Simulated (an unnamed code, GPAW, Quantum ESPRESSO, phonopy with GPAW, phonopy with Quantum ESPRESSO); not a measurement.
## NaHf (Pm-3m): zone-centre modes from displaced atoms: relaxing the cell and atoms

unnamed code; DFT LDA, scalar-relativistic, plane waves, PAW.

The structure was built from a prototype and need not be the compound's stable phase.

The structure is cubic, space group Pm-3m (No. 221). The conventional cell has a = 3.515 Å, b = 3.515 Å, c = 3.515 Å, α = 90.00°, β = 90.00°, γ = 90.00°. Nearest to Hf lie 8 Na at 3.04 Å. Nearest to Na lie 8 Hf at 3.04 Å. Farther neighbours are not listed.

The steps of the relaxation:

```
step  energy less that of the first step (eV)  largest force component (eV/Å)  pressure (GPa)  volume (Å³)
   1                                   0.0000                          0.0000           -0.25        43.44
   2                                  -0.0002                          0.0000            0.05        43.19
  3*                                  -0.0002                          0.0000            0.05        43.19
   4                                  -0.0002                          0.0000            0.00        43.23
  5*                                  -0.0002                          0.0000            0.00        43.23
```

Relaxation steps marked * repeat the geometry before them on a plane-wave basis chosen anew for their cell, so energy and pressure can jump there.

Forces are held to the 48 operations that the run works with; a distortion that breaks them can't arise in this run.

```
conventional cell, symmetrised  before  after  change
                         a (Å)   3.515  3.510  -0.2 %
                         b (Å)   3.515  3.510  -0.2 %
                         c (Å)   3.515  3.510  -0.2 %
              volume (Å³/atom)   21.72  21.62  -0.5 %
```

The relaxed structure:

```cif
data_structure
_symmetry_space_group_name_H-M 'P 1'
_symmetry_Int_Tables_number 1
_cell_length_a 3.5097
_cell_length_b 3.5097
_cell_length_c 3.5097
_cell_angle_alpha 90.000
_cell_angle_beta 90.000
_cell_angle_gamma 90.000
_cell_volume 43.23
loop_
_atom_site_label
_atom_site_type_symbol
_atom_site_fract_x
_atom_site_fract_y
_atom_site_fract_z
_atom_site_occupancy
Hf1 Hf 0.00000 0.00000 0.00000 1
Na2 Na 0.50000 0.50000 0.50000 1
```

Numbers from this step:

| Item | Value |
| --- | --- |
| pressure | -4.06e-4 GPa |
| volume per atom | 21.62 Å³ |

What was run to get this?

The system, level and task follow from the heading and the kind of results. Meshes, cutoffs and thresholds can't be read from the results; these are the ones that the run used.

input.yaml reads:

```yaml
crystal:
  lattice:
    - [3.5152162858, 0.0, 0.0]
    - [0.0, 3.5152162858, 0.0]
    - [0.0, 0.0, 3.5152162858]
  atoms:
    - { symbol: Hf, position: [0.0, 0.0, 0.0] }
    - { symbol: Na, position: [0.5, 0.5, 0.5] }
kpoints:
  mp_grid: { grid: [10, 10, 10] }
hamiltonian:
  xc: lda
scf:
  occupations: { method: gaussian, width: 0.1 }
output:
  forces: true
  stress: true
  eigenvalues: true
relax:
  adjacent_minimum: "off"
  f_tol: 0.005
  max_steps: 80
  cell: { stress_tol: 0.05 }
```

The run is started by

```bash
dft run input.yaml --threads 2 --pin off --max-ram 5120MiB --backend cpu --events-out ev --progress --plain --runs-dir out
```

Run time: 7.7 s on 2 threads of Arm Neoverse V1, shared host (unnamed code, cell relaxation, LDA, NaHf, 2 atoms, k-mesh 10×10×10, cutoff 420 eV).

[Host names and launcher messages were left out of these logs when they were recorded.]

[Logs are printed without paths, hosts, clocks, repeated set-up lines and the standing remarks that a program may print on its own settings, such as how far it seeks lower states.]

[Hosts, paths, dates, database ids (printed as entryN), source tags and the programs' standing remarks are cut or masked in the printed files.]

[This study's Quantum ESPRESSO runs used version 7.5.]
